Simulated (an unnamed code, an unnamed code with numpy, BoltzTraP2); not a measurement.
# Band extrema and thermoelectric coefficients of RbCuCl2 (invented, alpha-NaFeO2 type), part 2 of 2

Aim: where do the bands of RbCuCl2 (invented, alpha-NaFeO2 type) have their extrema, how heavy are electrons and holes, and what Seebeck coefficient follows?

unnamed code; DFT LDA, scalar-relativistic, plane waves, PAW.

So far, gap on the ground-state mesh (eV): step 2 (a first look on a coarse mesh) 1.06; step 3 (rough relaxation) 1.36; step 4 (relaxation) 1.36; step 5 (tighter thresholds) 1.36; step 7 (curvature at the band edges) 1.36.

## 8. Transport from the interpolated bands

Boltzmann transport with one relaxation time: doping only moves the chemical potential, and τ drops out of the Seebeck and Hall coefficients.

This step: DFT LDA, scalar-relativistic, plane waves, PAW (unnamed code with numpy post-processing).

This step gave:

```
hole density-of-states mass at 300 K     : 5.89 m_e, all valleys
electron density-of-states mass at 300 K : 0.337 m_e, all valleys; rough where light
gap used                                 : 1.358 eV
```

Rigid bands, constant relaxation time; rows that the mesh does not resolve are left out; y agrees with x. Transport, by row, the first 40 of 47 rows:

```csv
T (K),"doping (cm^-3, + holes)",mu - E_VBM (eV),S x (uV/K),S z (uV/K),sigma/tau x (1/(Ω m s)),sigma/tau z (1/(Ω m s)),kappa_e/tau x (W/(m K s)),kappa_e/tau z (W/(m K s)),S² sigma/tau x (W/(m K² s)),S² sigma/tau z (W/(m K² s)),"R_H, B along z (cm³/C)",Lorenz number (1e-8 V²/K²),conductivity mass (m_e),minority/majority carriers,mean S with tau ~ 1/DOS (uV/K)
300,-1.00e21,2.228,-11.9,-10.5,5.65e19,4.60e19,4.13e14,3.36e14,7.94e9,5.07e9,-0.00625,2.44,0.532,1.30e-38,-1
300,-3.00e20,1.799,-24.2,-23.1,2.13e19,1.86e19,1.54e14,1.35e14,1.25e10,9.93e9,-0.0208,2.41,0.414,7.10e-31,-10.7
300,-1.00e20,1.58,-47.5,-46.7,7.88e18,7.08e18,5.54e13,4.97e13,1.78e10,1.54e10,-0.0625,2.34,0.37,1.00e-26,-27.4
300,-3.00e19,1.456,-97.8,-96.8,2.49e18,2.27e18,1.61e13,1.46e13,2.38e10,2.13e10,-0.208,2.15,0.35,4.20e-24,-66.8
300,-1.00e19,1.394,-168.4,-167.3,8.42e17,7.75e17,5.02e12,4.59e12,2.39e10,2.17e10,-0.624,1.98,0.344,1.30e-22,-129.5
300,-3.00e18,1.351,-262.1,-261,2.54e17,2.34e17,1.44e12,1.32e12,1.74e10,1.60e10,-2.08,1.89,0.342,2.40e-21,-218
300,-1.00e18,1.319,-353.6,-352.5,8.48e16,7.83e16,4.74e11,4.35e11,1.06e10,9.73e9,-6.24,1.86,0.341,2.50e-20,-307.6
300,-1.00e17,1.258,-550.6,-549.5,8.48e15,7.84e15,4.71e10,4.32e10,2.57e9,2.37e9,-62.4,1.85,0.341,2.70e-18,-503.7
300,1.00e17,0.2116,936,916,1.24e15,3.17e14,6.91e9,1.71e9,1.09e9,2.66e8,73.6,1.85,3.02,2.70e-18,836.8
300,1.00e18,0.152,737.6,717.6,1.24e16,3.16e15,6.90e10,1.71e10,6.74e9,1.63e9,7.36,1.85,3.02,2.70e-20,638.4
300,3.00e18,0.1236,643.1,623.1,3.72e16,9.49e15,2.07e11,5.14e10,1.54e10,3.68e9,2.45,1.85,3.03,3.00e-21,543.8
300,1.00e19,0.0923,539.6,519.7,1.24e17,3.15e16,6.89e11,1.71e11,3.60e10,8.52e9,0.736,1.85,3.03,2.70e-22,440.3
300,3.00e19,0.0636,445.9,426,3.69e17,9.39e16,2.06e12,5.11e11,7.34e10,1.71e10,0.245,1.85,3.05,2.90e-23,346.3
300,1.00e20,0.0314,345.2,325.8,1.21e18,3.05e17,6.75e12,1.67e12,1.45e11,3.24e10,0.0737,1.85,3.09,2.50e-24,244.9
300,3.00e20,0,258.5,240.4,3.50e18,8.58e17,1.94e13,4.80e12,2.34e11,4.96e10,0.0246,1.85,3.23,2.50e-25,156.5
300,1.00e21,-0.0391,176,161.6,1.04e19,2.40e18,5.54e13,1.38e13,3.21e11,6.27e10,0.00738,1.8,3.65,1.70e-26,71.4
600,-1.00e21,2.223,-23.5,-20.9,5.62e19,4.57e19,8.11e14,6.57e14,3.11e10,1.99e10,-0.00626,2.4,0.535,3.90e-19,-2.3
600,-3.00e20,1.793,-48,-45.8,2.12e19,1.84e19,2.96e14,2.56e14,4.86e10,3.87e10,-0.0209,2.33,0.418,5.40e-15,-22.4
600,-1.00e20,1.57,-90.9,-89.3,7.77e18,6.96e18,1.01e14,8.98e13,6.42e10,5.54e10,-0.0625,2.16,0.376,1.20e-12,-57
600,-3.00e19,1.433,-165.6,-163.9,2.43e18,2.21e18,2.89e13,2.59e13,6.67e10,5.93e10,-0.208,1.97,0.359,5.70e-11,-123.2
600,-1.00e19,1.353,-249.9,-248.2,8.21e17,7.49e17,9.32e12,8.39e12,5.13e10,4.61e10,-0.625,1.88,0.353,8.10e-10,-203.6
600,-3.00e18,1.282,-349.8,-348.1,2.48e17,2.26e17,2.75e12,2.48e12,3.03e10,2.74e10,-2.08,1.85,0.352,1.10e-8,-301.6
600,-1.00e18,1.222,-443.3,-441.6,8.26e16,7.55e16,9.13e11,8.23e11,1.62e10,1.47e10,-6.25,1.83,0.351,1.00e-7,-394.5
600,-1.00e17,1.102,-641.2,-639.5,8.27e15,7.56e15,9.11e10,8.22e10,3.40e9,3.09e9,-62.5,1.83,0.351,1.00e-5,-592.1
600,1.00e17,0.5082,1041,1046,6.84e14,1.63e14,4.38e9,1.70e9,7.42e8,1.78e8,90,1.14,5.52,1.00e-5,913.3
600,1.00e18,0.3891,843.4,849.1,6.84e15,1.62e15,4.02e10,1.37e10,4.86e9,1.17e9,9.01,1.02,5.52,1.00e-7,758.1
600,3.00e18,0.3323,748.7,754.5,2.05e16,4.87e15,1.20e11,4.09e10,1.15e10,2.77e9,3,1.02,5.53,1.10e-8,663.7
600,1.00e19,0.27,645,650.8,6.83e16,1.62e16,4.01e11,1.36e11,2.84e10,6.88e9,0.901,1.02,5.53,1.00e-9,560.1
600,3.00e19,0.2131,550.4,556.4,2.05e17,4.86e16,1.20e12,4.08e11,6.20e10,1.50e10,0.3,1.02,5.54,1.10e-10,465.6
600,1.00e20,0.1505,447.1,453.3,6.78e17,1.61e17,3.97e12,1.35e12,1.36e11,3.31e10,0.0901,1.02,5.57,1.00e-11,362.5
600,3.00e20,0.0926,353.5,360.6,2.00e18,4.74e17,1.17e13,3.98e12,2.50e11,6.16e10,0.03,1.02,5.67,1.10e-12,269.6
600,1.00e21,0.0269,253.2,263,6.32e18,1.49e18,3.65e13,1.25e13,4.05e11,1.03e11,0.00895,1.01,5.98,9.30e-14,171.8
900,-3.00e20,1.783,-70.9,-67.7,2.08e19,1.81e19,4.19e14,3.59e14,1.05e11,8.30e10,-0.0209,2.22,0.424,1.50e-9,-35.2
900,-1.00e20,1.552,-127.4,-124.9,7.60e18,6.77e18,1.40e14,1.23e14,1.23e11,1.06e11,-0.0627,2.04,0.385,8.80e-8,-84.8
900,-3.00e19,1.396,-212.7,-210.3,2.37e18,2.13e18,4.07e13,3.60e13,1.07e11,9.43e10,-0.209,1.9,0.369,2.20e-6,-164.6
900,-1.00e19,1.292,-301.3,-299,7.98e17,7.21e17,1.33e13,1.18e13,7.24e10,6.45e10,-0.626,1.85,0.365,2.50e-5,-251
900,-3.00e18,1.192,-402.8,-400.5,2.40e17,2.18e17,3.99e12,3.53e12,3.90e10,3.49e10,-2.09,1.83,0.363,3.00e-4,-351.6
900,-1.00e18,1.105,-496.4,-494.2,8.04e16,7.28e16,1.37e12,1.19e12,1.98e10,1.78e10,-6.24,1.86,0.363,0.0028,-445.1
900,-1.00e17,0.9412,-657.5,-669.3,9.98e15,8.96e15,4.93e11,2.29e11,4.31e9,4.02e9,-49.8,4.67,-,0.19,-625.4
900,1.00e17,0.8112,-385,-671.9,2.41e15,1.82e15,1.40e12,4.49e11,3.57e8,8.20e8,-156,54.4,-,0.19,-766.4
```

Mean of the diagonal. Table of Seebeck coefficient by p-type doping:

```csv
p-type doping (cm^-3),300 K (μV/K),600 K (μV/K),900 K (μV/K)
1.0e17,929,1043,-481
1.0e18,731,845,730
3.0e18,636,751,772
1.0e19,533,647,685
3.0e19,439,552,592
1.0e20,339,449,489
3.0e20,252,356,394
1.0e21,171,256,291
```

The density of states has structure finer than the step of the table below, so its rows give means over 0.1 eV, whole bins alone (the curve runs from -1.5 to 2.84 eV). Peaks (eV: height): -1.08: 28.5, -0.92: 47.3, -0.28: 25.3, -0.16: 19.3.

Density of states against energy, zero at the valence-band maximum; means over each step:

```csv
energy (eV),density of states (states/eV/cell)
-1.3,0
-1.2,0.827
-1.1,17.7
-1.0,8.80
-0.9,31.2
-0.8,1.47
-0.7,0
-0.6,0
-0.5,0
-0.4,2.03
-0.3,16.4
-0.2,13.3
-0.1,7.79
0.0,0.489
0.1,0
0.2,0
0.3,0
0.4,0
0.5,0
0.6,0
0.7,0
0.8,0
0.9,0
1.0,0
1.1,0
1.2,0
1.3,3.0e-4
1.4,0.0217
1.5,0.0456
1.6,0.0631
1.7,0.0799
1.8,0.0985
1.9,0.117
2.0,0.135
2.1,0.159
2.2,0.182
2.3,0.210
2.4,0.241
2.5,0.280
2.6,0.321
2.7,0.373
```

Settings: bands on 18×18×18 points, 3242 star functions (5 a point), sums on 120×120×120; no shift of the gap.

The thermal density-of-states mass of electrons, 0.34 mₑ, agrees with 0.33 mₑ from the curvature and the valley count.

## 9. BoltzTraP2

A public code on the same bands checks the own sums.

This step: DFT LDA, scalar-relativistic, plane waves, PAW; rigid bands, constant relaxation time (BoltzTraP2 26.3.1).

On the command line:

```sh
> btp2 -vv -n 2 interpolate -m 10 -e -0.1 -E 0.1 boltztrap.boltztrap
> btp2 -vv -n 2 integrate interpolation.bt2 300:801:250
```

It took 8 s on 2 threads of Arm Neoverse V2, shared host; peak memory 1.1 GiB.

Resolved: 1.6 or more steps of the interpolation mesh to the thermal or Fermi wavevector, and some 400 points in the thermal shell; interpolated between the rows of .condtens and .halltens to the stated doping; y agrees with x. Transport, by row:

```csv
T (K),"doping (cm^-3, + holes)",mu - E_VBM (eV),S x (uV/K),S z (uV/K),sigma/tau x (1/(Ω m s)),sigma/tau z (1/(Ω m s)),kappa_e/tau x (W/(m K s)),kappa_e/tau z (W/(m K s)),"R_H xyz, B along z (cm³/C)",resolved by the mesh
300,-1.00e21,2.228,-9.4,-11.6,5.57e19,4.57e19,4.19e14,3.36e14,-0.00634,yes
300,-3.00e20,1.799,-22.6,-23.5,2.12e19,1.87e19,1.56e14,1.34e14,-0.021,yes
300,-1.00e20,1.58,-47.5,-46,7.84e18,7.03e18,5.58e13,5.03e13,-0.0628,yes
300,-3.00e19,1.456,-98.4,-97.9,2.51e18,2.30e18,1.61e13,1.46e13,-0.206,yes
300,-1.00e19,1.395,-169.3,-167.7,8.46e17,7.76e17,5.06e12,4.69e12,-0.622,no
300,-1.00e18,1.32,-353.8,-350.4,8.52e16,7.95e16,4.79e11,4.49e11,-6.21,yes
300,1.00e18,0.1523,736.8,716.8,1.23e16,3.16e15,6.97e10,1.72e10,7.38,yes
300,1.00e19,0.0927,538.9,518.9,1.23e17,3.15e16,6.97e11,1.72e11,0.738,yes
300,3.00e19,0.0639,445.2,425.3,3.67e17,9.38e16,2.08e12,5.14e11,0.246,yes
300,1.00e20,0.0316,344.8,325.3,1.21e18,3.05e17,6.80e12,1.68e12,0.0738,yes
300,3.00e20,2.00e-4,258.5,240,3.47e18,8.57e17,1.94e13,4.81e12,0.0246,yes
300,1.00e21,-0.039,176.4,161.5,1.03e19,2.40e18,5.52e13,1.38e13,0.00738,yes
550,-1.00e21,2.224,-21.3,-19.6,5.61e19,4.56e19,7.48e14,6.05e14,-0.00628,yes
550,-3.00e20,1.794,-44.1,-42.2,2.12e19,1.85e19,2.74e14,2.37e14,-0.0209,yes
550,-1.00e20,1.572,-84.2,-82.7,7.79e18,6.98e18,9.43e13,8.40e13,-0.0625,yes
550,-3.00e19,1.439,-156.3,-154.7,2.46e18,2.23e18,2.68e13,2.41e13,-0.207,yes
550,-1.00e19,1.362,-239.7,-237.9,8.29e17,7.57e17,8.63e12,7.81e12,-0.621,yes
550,-1.00e18,1.241,-432.4,-430.2,8.34e16,7.65e16,8.44e11,7.68e11,-6.22,yes
550,1.00e18,0.3475,833.2,834.8,7.42e15,1.76e15,4.44e10,1.45e10,8.73,yes
550,1.00e19,0.2383,634.8,636.5,7.42e16,1.76e16,4.44e11,1.45e11,0.873,yes
550,3.00e19,0.1861,540.3,542.1,2.22e17,5.26e16,1.33e12,4.35e11,0.291,yes
550,1.00e20,0.1286,437.2,439.3,7.35e17,1.74e17,4.39e12,1.44e12,0.0873,yes
550,3.00e20,0.0754,344,347.1,2.17e18,5.10e17,1.28e13,4.23e12,0.0291,yes
550,1.00e21,0.0145,244.8,251.1,6.80e18,1.59e18,3.97e13,1.32e13,0.00867,yes
800,-1.00e21,2.219,-31.3,-28,5.58e19,4.53e19,1.06e15,8.55e14,-0.00629,yes
800,-3.00e20,1.786,-63.4,-60.6,2.10e19,1.82e19,3.80e14,3.27e14,-0.0209,yes
800,-1.00e20,1.559,-116,-113.8,7.67e18,6.84e18,1.28e14,1.13e14,-0.0625,yes
800,-3.00e19,1.411,-198.6,-196.4,2.40e18,2.16e18,3.69e13,3.28e13,-0.208,yes
800,-1.00e19,1.314,-286.4,-284.1,8.09e17,7.34e17,1.20e13,1.07e13,-0.623,yes
800,-1.00e18,1.146,-481.4,-479.1,8.14e16,7.39e16,1.19e12,1.06e12,-6.23,yes
800,1.00e18,0.561,864,860.9,5.14e15,1.28e15,8.55e10,6.29e10,9.66,yes
800,1.00e19,0.4022,672.4,687.5,5.12e16,1.26e16,2.82e11,1.06e11,1,yes
800,3.00e19,0.3264,577.8,593.1,1.53e17,3.78e16,8.31e11,3.06e11,0.335,yes
800,1.00e20,0.2431,474.2,489.7,5.09e17,1.26e17,2.75e12,1.01e12,0.1,yes
800,3.00e20,0.1665,379.9,395.8,1.51e18,3.73e17,8.16e12,2.99e12,0.0335,yes
800,1.00e21,0.0806,277.1,294.6,4.84e18,1.20e18,2.60e13,9.55e12,0.01,yes
```

Where its mesh resolves the carriers it lies within 2 µV/K of the own sums, in the mean over directions.

## 10. Another input tried

In this try the input is made faulty on purpose, to show what that does.

An input tried on the way.

This step: DFT LDA, scalar-relativistic, plane waves, PAW (unnamed code).

Input file input.yaml:

```yaml
crystal:
  lattice:
    - [1.927779309, 1.1130040664, 6.6967036778]
    - [-1.927779309, 1.1130040664, 6.6967036778]
    - [0.0, -2.2260076425, 6.6967037593]
  atoms:
    - { symbol: Rb, position: [1.0, 0.0, 0.0] }
    - { symbol: Cu, position: [0.5, 0.5, 0.5] }
    - { symbol: Cl, position: [0.2266582618, 0.2266582618, 0.2266582618] }
    - { symbol: Cl, position: [0.7733417382, 0.7733417382, 0.7733417382] }
kpoints:
  mp_grid: { grid: [10, 10, 10] }
hamiltonian:
  xc: lda
scf:
  occupations: { method: fixed }
output:
  forces: true
  stress: true
  eigenvalues: true
phonons:
  supercell: [2, 2, 2]
  carrier_mobility: { mesh: [33, 33, 33] }
```

On the command line:

```sh
> dft run input.yaml --threads 2 --pin off --max-ram 5120MiB --backend cpu --events-out ev --progress --plain --runs-dir out
```

It took 0.12 s on 2 threads; peak memory 0.1 GiB.

The input was rejected at the start.

The program's message: “Error: invalid value for `phonons.carrier_mobility.mesh`: [33, 33, 33] has a division that is odd or under 6; the run checks its convergence on every second point of the mesh, which must leave 3 or mo …”

The fault put into the input: an odd carrier mesh; the run halves it to check convergence, so it must be even.

## 11. A request that does not fit

input.yaml, as its differences from that of step 10:

```diff
@@ -21,3 +21,3 @@
 phonons:
-  supercell: [2, 2, 2]
-  carrier_mobility: { mesh: [33, 33, 33] }
+  electrical_resistivity: { temperatures: [300] }
+  qmesh: [2, 2, 2]
```

Wall time 0.02 s (2 threads); peak memory 0.031 GiB.

The input was rejected at the start.

The program's message: “Error: phonons.electrical_resistivity with scf.occupations: <method: fixed | width below 1e-15 eV> — under fixed occupations no state is partly filled, and the resistivity is of the states about the F …”

The fault put into the input: a metal's resistivity asked of a crystal with a gap.

## 12. Summary of results

```yaml
gap: 1.358 eV, indirect
valence_band_maximum: T
conduction_band_minimum: Γ
electron_masses_m: 0.323, 0.323, 0.346
hole_masses_along_100_from_the_top_branch_down_m: 2.57, 0.717
hole_masses_along_001_from_the_top_branch_down_m: 4.22, 4.22
seebeck_coefficient_at_300_k_n_type_1e19_cm_minus3_x_y_z: -168, -168, -167 µV/K
seebeck_coefficient_at_300_k_p_type_1e19_cm_minus3_x_y_z: 540, 540, 520 µV/K
```

**Reading.** RbCuCl2 (invented, alpha-NaFeO2 type) has an indirect gap of 1.36 eV at this level, from T to Γ, with conductivity masses of 0.33 mₑ (from the curvature) for electrons and 3.0 mₑ (thermal average) for holes. The conduction valley is nearly isotropic. The valence top is 2-fold degenerate, so holes have several branches whose masses depend on direction. At 1e20 cm⁻³ and 300 K the power factor over τ is larger for holes, by a factor of 6.3; equal relaxation times are assumed, which favours heavy bands. At low doping and high temperature, carriers excited across this gap cut the Seebeck coefficient and raise the Lorenz number. BoltzTraP2 and the finer own interpolation differ by 1 µV/K in the median over 11 shared points, 1 at most. Between 1e17 and 1e18 cm⁻³ the Seebeck coefficient of holes falls by 198 µV/K, the (k/e) ln 10 = 198 µV/K a decade of a non-degenerate gas. Semilocal functionals usually give gaps that are too small, and light masses that are too light along with them. Spin–orbit coupling is left out, which can shift and split bands of the heavier elements. The structure was built on a prototype and is not known to exist; its stability against other structures was not tested. A zone-centre mode is imaginary: this structure is unstable and would distort. An elastic constant combination is negative: this structure is mechanically unstable.

[Launcher and loader lines and one remark on files are left out of these logs.]

[Logs are printed without paths, hosts, clocks, repeated set-up lines and the standing remarks that a program may print on its own settings, such as how far it seeks lower states.]

[Hosts, paths, dates, database ids (printed as entryN), source tags and the programs' standing remarks are cut or masked in the printed files.]
